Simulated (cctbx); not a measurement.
**A disordered crystal of nominal SiSbW**

Cell a = 3.7350 Å, b = 3.7350 Å, c = 8.2740 Å, α = 90.00°, β = 90.00°, γ = 90.00°; space group P4/nmm (no. 129, origin choice 1); nominal formula SiSbW.

Simulated single-crystal data (cctbx): Ga Kα, λ = 1.3414 Å, to d = 0.8 Å, 95 % of the full sphere, strongest reflection 20000 counts, noise from counting, a 6 % proportional error and a noise floor of 8 counts (s.d.); no absorption, and some extinction, which the refinements don't model.

With every site full:

```text
Rint 0.049, 97 unique reflections to 0.81 A
cycle     R1     wR2    GooF  max shift (A)
   1  0.1290  0.2957  11.868   0.00052
   2  0.0216  0.0554   2.224   0.00001
final R1 0.0216 wR2 0.0554 GooF 2.224  parameters 8  data/parameter 12.1
atom        x        y        z      Ueq    occ   su(xyz)  su(Uiso or U11)
W1     0.50000  0.00000  0.23731   0.0033  1.000  0.00008  0.0004
Sb1    0.50000  0.00000  0.61493   0.0042  1.000  0.00012  0.0004
Si1    0.50000  0.50000  0.00000   0.0213  1.000  0.00000  0.0015
difference map: max 0.68 min -2.67 rms 0.40
Q1    0.1201  0.3799  0.5678    8    0.70  1.64 A from Sb1
Q2    0.0000  0.2916  0.9401    8    0.61  1.20 A from Si1
Q3    0.0000  0.3459  0.6676    8    0.59  0.97 A from W1
Q4    0.2264  0.2736  0.2041    8    0.56  1.47 A from W1
Q5    0.0000  0.1504  0.2358    8    0.55  1.80 A from Sb1
Q6    0.0000  0.1594  0.5577    8    0.54  1.91 A from Sb1
```

With the occupancies of the suspect sites free, each still typed as its main element:

```text
Rint 0.049, 97 unique reflections to 0.81 A
cycle     R1     wR2    GooF  max shift (A)
   1  0.0795  0.1866   7.534   0.00025
  12  0.0154  0.0319   1.286   0.00001
final R1 0.0154 wR2 0.0318 GooF 1.284  parameters 9  data/parameter 10.8
atom        x        y        z      Ueq    occ   su(xyz)  su(Uiso or U11)
W1     0.50000  0.00000  0.23734   0.0036  1.000  0.00004  0.0002
Sb1    0.50000  0.00000  0.61503   0.0045  1.000  0.00007  0.0003
Si1    0.50000  0.50000  0.00000   0.0071  0.758  0.00000  0.0013
su of occupancy Si1: 0.016
difference map: max 0.61 min -2.87 rms 0.35
Q1    0.1140  0.3860  0.5653    8    0.64  1.61 A from Sb1
Q2    0.0000  0.3599  0.6570    8    0.63  1.02 A from W1
Q3    0.0000  0.5000  0.5695    2    0.61  1.53 A from Sb1
Q4    0.0000  0.0000  0.0936    4    0.61  0.77 A from Si1
Q5    0.0000  0.1570  0.5578    8    0.51  1.92 A from Sb1
Q6    0.2269  0.2731  0.2032    8    0.51  1.47 A from W1
```

**Question.** What is the disorder?

X-rays count electrons. Si1 refines to 0.758(0.016), or 10.6 electrons; the site truly holds 0.75 Si, 10.5 electrons, which is 0.750 of Si. A value under 1 can't tell vacancies from a lighter guest, and one over 1 needs a heavier guest; chemistry or a second radiation must settle which. Occupancy correlates with U and the scale, so the match is approximate.

Freeing them takes R1 from 0.0216 to 0.0154 and GooF from 2.22 to 1.28.

This is a model crystal, built by substitution and not relaxed, with assumed displacement parameters.

Measured cost of the runs behind these results (cctbx, SiSbW), all on 1 thread of Arm Neoverse N1, shared host:

| run | wall time |
| --- | --- |
| refinement (altered settings) | 0.49 s |
| refinement | 0.87 s |

[Middle refinement cycles are left out of these outputs.]

[Logs are printed without paths, hosts, clocks, repeated set-up lines and the standing remarks that a program may print on its own settings, such as how far it seeks lower states.]
